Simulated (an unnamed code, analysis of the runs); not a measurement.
# From contact to tunnelling in a linear Al chain, part 3 of 4

Aim: how does the conductance of a linear Al chain fall as one bond is opened?

unnamed code; DFT PBE, plane waves, PAW; relaxation of a chain's period (the session's first sound run).

So far, conductance of the junction (G₀): step 4 (transmission between the leads, stretch of the bond -0.2 Å) 1.97; step 5 (stretch of the bond 0.3 Å) 1.93. Also conductance of the lead as this run defines it (G₀): step 3 (the wire at its relaxed period) 2.00.

## Step 6: Landauer integrals

This step: Landauer integrals over the computed T(E), interpolated linearly between its energies (analysis of the runs above).

Conductance and thermopower are moments of T(E) over the thermal window; sliding the window along E stands for a gate that leaves T(E) rigid.

Numbers from this step:

```yaml
conductance_at_300_k_interpolated_from_t_e: 1.927 G₀
thermopower_at_300_k: 0.3408 μV/K
lorenz_number_over_l0: 0.9949
```

T(E) held rigid; rough near sharp steps of T(E). Table of conductance at 300 K by shift of the leads' level:

```csv
shift of the leads' level (eV),conductance at 300 K (G₀)
-1.65,0.997
-1.55,0.999
-1.45,0.994
-1.40,0.971
-1.30,0.563
-1.20,0.0336
-0.45,0.0830
-0.35,1.17
-0.25,1.78
-0.20,1.86
-0.10,1.92
0.00,1.93
0.10,1.91
0.20,1.88
0.30,1.85
0.35,1.84
0.45,1.83
0.55,1.82
0.65,1.82
0.75,1.86
0.85,2.16
0.90,2.29
1.00,2.45
1.10,2.54
1.20,2.59
1.30,2.63
1.40,2.66
1.45,2.68
1.55,2.70
1.65,2.71
```

T(E) held rigid; rough near sharp steps of T(E). Table of thermopower at 300 K by shift of the leads' level:

```
shift of the leads' level (eV)  thermopower at 300 K (μV/K)
                         -1.65                       -0.211
                         -1.55                      0.00388
                         -1.45                         2.26
                         -1.40                         9.12
                         -1.30                         93.6
                         -1.20                          360
                         -0.45                         -337
                         -0.35                        -77.3
                         -0.25                        -9.83
                         -0.20                        -4.80
                         -0.10                        -1.10
                          0.00                        0.341
                          0.10                        0.942
                          0.20                         1.08
                          0.30                        0.922
                          0.35                        0.787
                          0.45                        0.494
                          0.55                        0.228
                          0.65                       -0.331
                          0.75                        -6.26
                          0.85                        -10.3
                          0.90                        -7.27
                          1.00                        -3.46
                          1.10                        -1.98
                          1.20                        -1.31
                          1.30                       -0.940
                          1.40                       -0.718
                          1.45                       -0.638
                          1.55                       -0.517
                          1.65                       -0.430
```

The two levels move by half the bias each and T(E) is held rigid. The current from the zero-bias T(E) by bias:

| bias (V) | current from the zero-bias T(E) (μA) |
| --- | --- |
| 0.000 | 0 |
| 0.100 | 14.9 |
| 0.200 | 29.8 |
| 0.300 | 44.6 |
| 0.400 | 59.2 |
| 0.500 | 73.5 |
| 0.600 | 87.3 |
| 0.700 | 100 |
| 0.800 | 110 |
| 0.900 | 118 |
| 1.000 | 125 |
| 1.100 | 132 |
| 1.200 | 139 |
| 1.300 | 147 |
| 1.400 | 154 |
| 1.500 | 161 |
| 1.600 | 168 |
| 1.700 | 176 |
| 1.800 | 185 |
| 1.900 | 194 |
| 2.000 | 203 |

By hand, Mott's formula: S = −(π²k²T/3e) d ln T/dE, and π²k²T/3e = 7.33 μV/K × eV at 300 K. The computed T is 1.93 at -0.075 eV and 1.92 at +0.065 eV, so d ln T/dE ≈ -0.0495 per eV and S ≈ 0.363 μV/K, against 0.341 from the integrals.

The thermopower is 0.341 μV/K. The Lorenz ratio is 0.99, where the Wiedemann-Franz law gives 1. Moving the level by up to 0.1 eV either way gives -1.1 to 0.94 μV/K.

## Step 7: Transmission between the leads, stretch of the bond 0.7 Å

This step: DFT PBE, plane waves, PAW; transmission of a junction in a chain (unnamed code).

The bond is now opened by 0.7 Å, the other bonds kept.

The cell differs from the one that the last finished run ended in (c 31.698 → 32.098 Å).

input.yaml

```yaml
crystal:
  lattice:
    - [7.5, 0.0, 0.0]
    - [0.0, 7.5, 0.0]
    - [0.0, 0.0, 32.0975070541]
  atoms:
    - { symbol: Al, position: [0.5, 0.5, 0.0] }
    - { symbol: Al, position: [0.5, 0.5, 0.075245496] }
    - { symbol: Al, position: [0.5, 0.5, 0.150490993] }
    - { symbol: Al, position: [0.5, 0.5, 0.225736489] }
    - { symbol: Al, position: [0.5, 0.5, 0.300981985] }
    - { symbol: Al, position: [0.5, 0.5, 0.376227482] }
    - { symbol: Al, position: [0.5, 0.5, 0.473281525] }
    - { symbol: Al, position: [0.5, 0.5, 0.548527022] }
    - { symbol: Al, position: [0.5, 0.5, 0.623772518] }
    - { symbol: Al, position: [0.5, 0.5, 0.699018015] }
    - { symbol: Al, position: [0.5, 0.5, 0.774263511] }
    - { symbol: Al, position: [0.5, 0.5, 0.849509007] }
    - { symbol: Al, position: [0.5, 0.5, 0.924754504] }
kpoints:
  mp_grid: { grid: [1, 1, 4] }
scf:
  occupations: { method: fermi_dirac, width: 0.05 }
hamiltonian:
  xc: pbe
output:
  transmission:
    e_range: [-2, 2]
    de: 0.035
    kmesh: [1, 1]
    reduced_basis: true
    leads: [[12, 0]]
  dos: { projected: true, e_range: [-4, 3] }
  write_potential: true
  write_density: true
  volumetric_format: npy
```

On the command line:

```sh
$ dft run input.yaml --threads 4 --pin off --max-ram 8192MiB --backend cpu --events-out ev --progress --plain --runs-dir out
```

Numbers of over 12 decimals in the logs are rounded to 6 here.

What it wrote:

```text
[...]
Crystal: 13 atoms, lattice volume = 1805.485 Å³
Basis set: ecut = 420 eV, 35411 PW (Γ)
Bands: 33, of which v1, the nominal top of the filled ones, is band 20 counted from 1 (19 counted from 0)
Symmetry: 16 space group operations
[...]
k-points: 3 of 4
[...]
basis      : 497 plane waves across, 40 finite elements along
  points     : 1, standing for a mesh of 1 x 1
[...]
filled         : 2.1 meV over the level at which it is neutral
    channels       : 2.000000e0 a spin
[...]
junction   : crystal 0 to crystal 0, -1.91 to 27.78 Å
    transmission   : 1.587253e0 a spin
[...]
conductance    : 2.1664e14 S/m² at 300 K (2.1650e14 on every other energy)
[...]
resistance     : 9.8605e-4 Ω µm² beyond half of each lead's own
[key lines of the parts left out:]
SCF converged after 9 iterations
Free energy (F): -6961.503362 eV
Fermi energy:    -2.514044 eV
```

Wall time 22 s (4 threads of Arm Neoverse V1, shared host); peak memory 1.6 GiB; 75 s of CPU time.

Table of transmission, one spin by energy, zero at the Fermi level:

| energy (eV) | transmission, one spin |
| --- | --- |
| -2.000 | 0.854 |
| -1.790 | 0.891 |
| -1.615 | 0.930 |
| -1.405 | 0.985 |
| -1.335 | 1.000 |
| -1.195 | 0 |
| -0.985 | 0 |
| -0.810 | 0 |
| -0.600 | 0 |
| -0.390 | 0 |
| -0.215 | 1.25 |
| -0.040 | 1.60 |
| -0.005 | 1.59 |
| 0.205 | 1.38 |
| 0.415 | 1.23 |
| 0.590 | 1.19 |
| 0.800 | 1.24 |
| 1.010 | 1.52 |
| 1.185 | 1.67 |
| 1.395 | 1.80 |
| 1.605 | 1.89 |
| 1.815 | 1.97 |

The conductance is 1.57 G₀, with 2 channels a spin open in the lead. The conductance is 0.82 times that of the last run that gave one. The lead's Hamiltonian steps by 5.2 meV, which the program lets pass, though it counts in the error estimate.

## Step 8: The open system, stretch of the bond 1.2 Å

The bond is now opened by 1.2 Å, the other bonds kept.

The cell differs from the one that the last finished run ended in (c 32.098 → 32.598 Å).

input.yaml, the sections that differ from step 7:

```yaml
crystal:
  lattice:
    - [7.5, 0.0, 0.0]
    - [0.0, 7.5, 0.0]
    - [0.0, 0.0, 32.5975070541]
  atoms:
    - { symbol: Al, position: [0.5, 0.5, 0.0] }
    - { symbol: Al, position: [0.5, 0.5, 0.074091336] }
    - { symbol: Al, position: [0.5, 0.5, 0.148182672] }
    - { symbol: Al, position: [0.5, 0.5, 0.222274008] }
    - { symbol: Al, position: [0.5, 0.5, 0.296365344] }
    - { symbol: Al, position: [0.5, 0.5, 0.37045668] }
    - { symbol: Al, position: [0.5, 0.5, 0.481360647] }
    - { symbol: Al, position: [0.5, 0.5, 0.555451984] }
    - { symbol: Al, position: [0.5, 0.5, 0.62954332] }
    - { symbol: Al, position: [0.5, 0.5, 0.703634656] }
    - { symbol: Al, position: [0.5, 0.5, 0.777725992] }
    - { symbol: Al, position: [0.5, 0.5, 0.851817328] }
    - { symbol: Al, position: [0.5, 0.5, 0.925908664] }
# kpoints, scf, hamiltonian, output: as in step 7
```

What it wrote:

```text
[...]
Crystal: 13 atoms, lattice volume = 1833.610 Å³
Basis set: ecut = 420 eV, 35837 PW (Γ)
Bands: 33, of which v1, the nominal top of the filled ones, is band 20 counted from 1 (19 counted from 0)
Symmetry: 16 space group operations
[...]
k-points: 3 of 4
[...]
points     : 1, standing for a mesh of 1 x 1
[...]
filled         : 16.3 meV under the level at which it is neutral
    channels       : 2.000000e0 a spin
[...]
junction   : crystal 0 to crystal 0, -1.91 to 28.28 Å
    transmission   : 7.201172e-1 a spin
[...]
conductance    : 9.5399e13 S/m² at 300 K (9.5127e13 on every other energy)
[...]
resistance     : 6.8524e-3 Ω µm² beyond half of each lead's own
[key lines of the parts left out:]
SCF converged after 11 iterations
Free energy (F): -6960.916138 eV
Fermi energy:    -2.519053 eV
```

Wall time 24 s (4 threads); peak memory 1.7 GiB.

Table of transmission, one spin by energy, zero at the Fermi level:

| energy (eV) | transmission, one spin |
| --- | --- |
| -2.000 | 0.371 |
| -1.790 | 0.378 |
| -1.615 | 0.372 |
| -1.405 | 0.303 |
| -1.195 | 0 |
| -0.985 | 0 |
| -0.810 | 0 |
| -0.600 | 0 |
| -0.390 | 0 |
| -0.215 | 0.195 |
| -0.005 | 0.720 |
| 0.205 | 0.496 |
| 0.415 | 0.411 |
| 0.590 | 0.412 |
| 0.800 | 0.438 |
| 1.010 | 0.600 |
| 1.185 | 0.710 |
| 1.395 | 0.825 |
| 1.605 | 0.928 |
| 1.815 | 1.02 |

The conductance is 0.693 G₀, with 2 channels a spin open in the lead. The conductance is 0.44 times that of the last run that gave one. The lead's Hamiltonian steps by 14.5 meV, which the program lets pass, though it counts in the error estimate.

## Step 9: The open system, stretch of the bond 1.8 Å

The bond is now opened by 1.8 Å, the other bonds kept.

The cell differs from the one that the last finished run ended in (c 32.598 → 33.198 Å).

input.yaml

```yaml
crystal:
  lattice:
    - [7.5, 0.0, 0.0]
    - [0.0, 7.5, 0.0]
    - [0.0, 0.0, 33.1975070541]
  atoms:
    - { symbol: Al, position: [0.5, 0.5, 0.0] }
    - { symbol: Al, position: [0.5, 0.5, 0.072752235] }
    - { symbol: Al, position: [0.5, 0.5, 0.145504471] }
    - { symbol: Al, position: [0.5, 0.5, 0.218256706] }
    - { symbol: Al, position: [0.5, 0.5, 0.291008942] }
    - { symbol: Al, position: [0.5, 0.5, 0.363761177] }
    - { symbol: Al, position: [0.5, 0.5, 0.490734352] }
    - { symbol: Al, position: [0.5, 0.5, 0.563486587] }
    - { symbol: Al, position: [0.5, 0.5, 0.636238823] }
    - { symbol: Al, position: [0.5, 0.5, 0.708991058] }
    - { symbol: Al, position: [0.5, 0.5, 0.781743294] }
    - { symbol: Al, position: [0.5, 0.5, 0.854495529] }
    - { symbol: Al, position: [0.5, 0.5, 0.927247765] }
kpoints:
  mp_grid: { grid: [1, 1, 4] }
scf:
  occupations: { method: fermi_dirac, width: 0.05 }
hamiltonian:
  xc: pbe
output:
  transmission:
    e_range: [-2, 2]
    de: 0.035
    kmesh: [1, 1]
    reduced_basis: true
    leads: [[12, 0]]
  dos: { projected: true, e_range: [-4, 3] }
  write_potential: true
  write_density: true
  volumetric_format: npy
  elf: true
```

What it wrote:

```text
[...]
Crystal: 13 atoms, lattice volume = 1867.360 Å³
Basis set: ecut = 420 eV, 36583 PW (Γ)
Bands: 33, of which v1, the nominal top of the filled ones, is band 20 counted from 1 (19 counted from 0)
Symmetry: 16 space group operations
[...]
k-points: 3 of 4
[...]
points     : 1, standing for a mesh of 1 x 1
[...]
filled         : 27.1 meV under the level at which it is neutral
    channels       : 2.000000e0 a spin
[...]
junction   : crystal 0 to crystal 0, -1.91 to 28.88 Å
    transmission   : 1.012781e-1 a spin
[...]
conductance    : 1.3148e13 S/m² at 300 K (1.3089e13 on every other energy)
[...]
resistance     : 7.2427e-2 Ω µm² beyond half of each lead's own
[key lines of the parts left out:]
SCF converged after 12 iterations
Free energy (F): -6960.777035 eV
Fermi energy:    -2.553384 eV
```

Run time: 24 s. Hardware: 4 threads; peak memory 1.7 GiB.

Table of transmission, one spin by energy, zero at the Fermi level:

| energy (eV) | transmission, one spin |
| --- | --- |
| -2.000 | 0.0679 |
| -1.895 | 0.0683 |
| -1.790 | 0.0673 |
| -1.685 | 0.0643 |
| -1.615 | 0.0609 |
| -1.510 | 0.0529 |
| -1.405 | 0.0395 |
| -1.300 | 0.0168 |
| -1.195 | 0 |
| -1.090 | 0 |
| -0.985 | 0 |
| -0.915 | 0 |
| -0.810 | 0 |
| -0.705 | 0 |
| -0.600 | 0 |
| -0.495 | 0 |
| -0.390 | 0 |
| -0.285 | 0.00332 |
| -0.215 | 0.0104 |
| -0.110 | 0.0498 |
| -0.005 | 0.101 |
| 0.030 | 0.103 |
| 0.100 | 0.0915 |
| 0.205 | 0.0723 |
| 0.310 | 0.0637 |
| 0.415 | 0.0626 |
| 0.485 | 0.0643 |
| 0.590 | 0.0690 |
| 0.695 | 0.0751 |
| 0.800 | 0.0818 |
| 0.905 | 0.111 |
| 1.010 | 0.143 |
| 1.115 | 0.172 |
| 1.185 | 0.191 |
| 1.290 | 0.219 |
| 1.395 | 0.247 |
| 1.500 | 0.276 |
| 1.605 | 0.305 |
| 1.710 | 0.334 |
| 1.815 | 0.364 |
| 1.885 | 0.385 |

The conductance is 0.0955 G₀, with 2 channels a spin open in the lead. The conductance is 0.14 times that of the last run that gave one. The lead's Hamiltonian steps by 18.4 meV, which the program lets pass, though it counts in the error estimate. The largest term of the program's error estimate is 9 %.

## Step 10: Conductance and thermopower from T(E)

This step: Landauer integrals over the computed T(E), interpolated linearly between its energies (analysis of the runs above).

This step gave:

| Property | Result |
| --- | --- |
| conductance at 300 K, interpolated from T(E) | 0.09490 G₀ |
| thermopower at 300 K | -12.69 μV/K |
| Lorenz number over L0 | 0.8339 |

T(E) held rigid; rough near sharp steps of T(E). Conductance at 300 K against shift of the leads' level:

| shift of the leads' level (eV) | conductance at 300 K (G₀) |
| --- | --- |
| -1.65 | 0.0624 |
| -1.55 | 0.0560 |
| -1.40 | 0.0377 |
| -1.30 | 0.0166 |
| -0.35 | 0.00109 |
| -0.25 | 0.00793 |
| -0.15 | 0.0333 |
| 0.00 | 0.0949 |
| 0.10 | 0.0907 |
| 0.20 | 0.0741 |
| 0.35 | 0.0633 |
| 0.45 | 0.0637 |
| 0.60 | 0.0697 |
| 0.70 | 0.0755 |
| 0.80 | 0.0849 |
| 0.95 | 0.125 |
| 1.05 | 0.154 |
| 1.15 | 0.182 |
| 1.30 | 0.222 |
| 1.40 | 0.249 |
| 1.55 | 0.289 |
| 1.65 | 0.317 |

T(E) held rigid; rough near sharp steps of T(E). Table of thermopower at 300 K by shift of the leads' level:

```csv
shift of the leads' level (eV),thermopower at 300 K (μV/K)
-1.65,5.82
-1.55,10.9
-1.50,15.2
-1.40,33.5
-1.30,96.9
-1.20,300
-0.35,-218
-0.25,-125
-0.15,-87.0
-0.05,-35.1
0.00,-12.7
0.10,12.2
0.20,13.2
0.25,9.72
0.35,2.36
0.45,-2.53
0.55,-4.94
0.60,-5.53
0.70,-6.55
0.80,-13.8
0.85,-19.3
0.95,-17.5
1.05,-13.4
1.15,-11.0
1.20,-10.1
1.30,-8.84
1.40,-7.93
1.50,-7.24
1.55,-6.95
1.65,-6.48
```

The two levels move by half the bias each and T(E) is held rigid. Table of current from the zero-bias T(E) by bias:

| bias (V) | current from the zero-bias T(E) (μA) |
| --- | --- |
| 0.000 | 0 |
| 0.100 | 0.719 |
| 0.200 | 1.35 |
| 0.300 | 1.86 |
| 0.400 | 2.25 |
| 0.500 | 2.58 |
| 0.600 | 2.85 |
| 0.700 | 3.11 |
| 0.800 | 3.36 |
| 0.900 | 3.60 |
| 1.000 | 3.85 |
| 1.100 | 4.11 |
| 1.200 | 4.37 |
| 1.300 | 4.65 |
| 1.400 | 4.94 |
| 1.500 | 5.23 |
| 1.600 | 5.55 |
| 1.700 | 5.90 |
| 1.800 | 6.30 |
| 1.900 | 6.75 |
| 2.000 | 7.26 |

The thermopower is -12.7 μV/K. The Lorenz ratio is 0.83, where the Wiedemann-Franz law gives 1. Moving the level by up to 0.1 eV either way gives -61 to 12 μV/K.

## Step 11: Transmission, stretch of the bond 2.5 Å

This step: DFT PBE, plane waves, PAW; transmission of a junction in a chain (unnamed code).

The bond is now opened by 2.5 Å, the other bonds kept.

The cell differs from the one that the last finished run ended in (c 33.198 → 33.898 Å).

input.yaml

```yaml
crystal:
  lattice:
    - [7.5, 0.0, 0.0]
    - [0.0, 7.5, 0.0]
    - [0.0, 0.0, 33.8975070541]
  atoms:
    - { symbol: Al, position: [0.5, 0.5, 0.0] }
    - { symbol: Al, position: [0.5, 0.5, 0.071249866] }
    - { symbol: Al, position: [0.5, 0.5, 0.142499733] }
    - { symbol: Al, position: [0.5, 0.5, 0.213749599] }
    - { symbol: Al, position: [0.5, 0.5, 0.284999466] }
    - { symbol: Al, position: [0.5, 0.5, 0.356249332] }
    - { symbol: Al, position: [0.5, 0.5, 0.501250935] }
    - { symbol: Al, position: [0.5, 0.5, 0.572500801] }
    - { symbol: Al, position: [0.5, 0.5, 0.643750668] }
    - { symbol: Al, position: [0.5, 0.5, 0.715000534] }
    - { symbol: Al, position: [0.5, 0.5, 0.786250401] }
    - { symbol: Al, position: [0.5, 0.5, 0.857500267] }
    - { symbol: Al, position: [0.5, 0.5, 0.928750134] }
kpoints:
  mp_grid: { grid: [1, 1, 4] }
scf:
  occupations: { method: fermi_dirac, width: 0.05 }
hamiltonian:
  xc: pbe
output:
  transmission:
    e_range: [-2, 2]
    de: 0.035
    kmesh: [1, 1]
    reduced_basis: true
    leads: [[12, 0]]
  dos: { projected: true, e_range: [-4, 3] }
  write_potential: true
  write_density: true
  volumetric_format: npy
```

What it wrote:

```text
[...]
Crystal: 13 atoms, lattice volume = 1906.735 Å³
Basis set: ecut = 420 eV, 37297 PW (Γ)
Bands: 33, of which v1, the nominal top of the filled ones, is band 20 counted from 1 (19 counted from 0)
Symmetry: 16 space group operations
[...]
k-points: 3 of 4
[...]
points     : 1, standing for a mesh of 1 x 1
[...]
filled         : 27.7 meV under the level at which it is neutral
    channels       : 2.000000e0 a spin
[...]
junction   : crystal 0 to crystal 0, -1.91 to 29.58 Å
    transmission   : 1.286513e-2 a spin
[...]
conductance    : 1.6747e12 S/m² at 300 K (1.6677e12 on every other energy)
[...]
resistance     : 5.9349e-1 Ω µm² beyond half of each lead's own
[key lines of the parts left out:]
SCF converged after 11 iterations
Free energy (F): -6960.765113 eV
Fermi energy:    -2.600885 eV
```

Run time: 23 s. Hardware: 4 threads; peak memory 1.7 GiB.

The transmission, one spin by energy, zero at the Fermi level:

```csv
energy (eV),"transmission, one spin"
-2.000,0.0104
-1.895,0.0106
-1.790,0.0105
-1.685,0.0102
-1.615,0.00964
-1.510,0.00835
-1.405,0.00618
-1.300,0.00261
-1.195,0
-1.090,0
-0.985,0
-0.915,0
-0.810,0
-0.705,0
-0.600,0
-0.495,0
-0.390,0
-0.285,3.4e-4
-0.215,0.00112
-0.110,0.00575
-0.005,0.0129
0.100,0.0123
0.205,0.00993
0.310,0.00894
0.415,0.00902
0.485,0.00944
0.590,0.0104
0.695,0.0117
0.800,0.0132
0.905,0.0214
1.010,0.0307
1.115,0.0397
1.185,0.0458
1.290,0.0551
1.395,0.0648
1.500,0.0751
1.605,0.0861
1.710,0.0981
1.815,0.111
1.885,0.121
```

The conductance is 0.0122 G₀, with 2 channels a spin open in the lead. The conductance is 0.13 times that of the last run that gave one. The lead's Hamiltonian steps by 19.0 meV, which the program lets pass, though it counts in the error estimate. The largest term of the program's error estimate is 11 %.

(Part 3 of 4 ends here.)

[Logs are printed without paths, hosts, clocks, repeated set-up lines and the standing remarks that a program may print on its own settings, such as how far it seeks lower states.]

[Hosts, paths, dates, database ids (printed as entryN), source tags and the programs' standing remarks are cut or masked in the printed files.]
